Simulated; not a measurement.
Entries from a set of simulations; values are calculated unless marked as measured.

```xyz
6
Lattice="4.925 0.000 0.000 0.000 4.925 0.000 0.000 0.000 4.925" Properties=species:S:1:pos:R:3 pbc="T T T" subject="Be2Si (model cell, started as cuprite): from the cell to its phonons" method="DFT PBEsol, scalar-relativistic, plane waves, PAW" program="unnamed code" settings_of_one_run="cutoff 420 eV, 6×6×6 k-mesh, 2×2×2 q-mesh, fixed occupations" cost="2 runs, 22 s in all on 8 threads of Arm Neoverse V2, shared host (the runs of this entry)" notes="The structure was built from a prototype and need not be the compound’s stable phase. The program’s warnings: phonon interpolation lacks quadrupole term and vibrations at or below zero. The program warns that the interpolation holds no quadrupole term, so branches close to Γ can be off in this crystal. The starting cell was built on a prototype and not taken from a measurement, so the phase need not exist. With the macroscopic field of the longitudinal modes the top of the zone-centre spectrum lies at 797 cm⁻¹, against 769 cm⁻¹ without it. With the field response the log warns that the k mesh is coarse for the force constants too, so the frequencies may not be converged. These are harmonic frequencies at zero temperature: anharmonic shifts, linewidths and thermal expansion are left out." space_group_within_0p01_a="Pn-3m" volume_per_atom="19.9 Å³" gap_on_the_k_mesh="0.321 eV" highest_optical_mode_at_the_zone_centre_no_lo_to_term="769 cm⁻¹" top_of_the_zone_centre_spectrum_with_the_field="797 cm⁻¹" lowest_optical_zone_centre_mode="-91.5 cm⁻¹" mean_high_frequency_dielectric_constant="11.6" largest_born_charge_third_of_the_trace="-2.59 e" lowest_mode_on_the_q_mesh_acoustic_modes_at_gamma_apart="-96.7 cm⁻¹" highest_frequency_on_the_path_or_at_a_solved_wavevector="797 cm⁻¹" imaginary_modes_on_the_2x2x2_q_mesh="yes"
Si    0.000    0.000    0.000
Si    2.462    2.462    2.462
Be    1.231    1.231    1.231
Be    3.693    3.693    1.231
Be    3.693    1.231    3.693
Be    1.231    3.693    3.693
```

[Logs are printed without paths, hosts, clocks, repeated set-up lines and the standing remarks that a program may print on its own settings, such as how far it seeks lower states.]

[Hosts, paths, dates, database ids (printed as entryN), source tags and the programs' standing remarks are cut or masked in the printed files.]
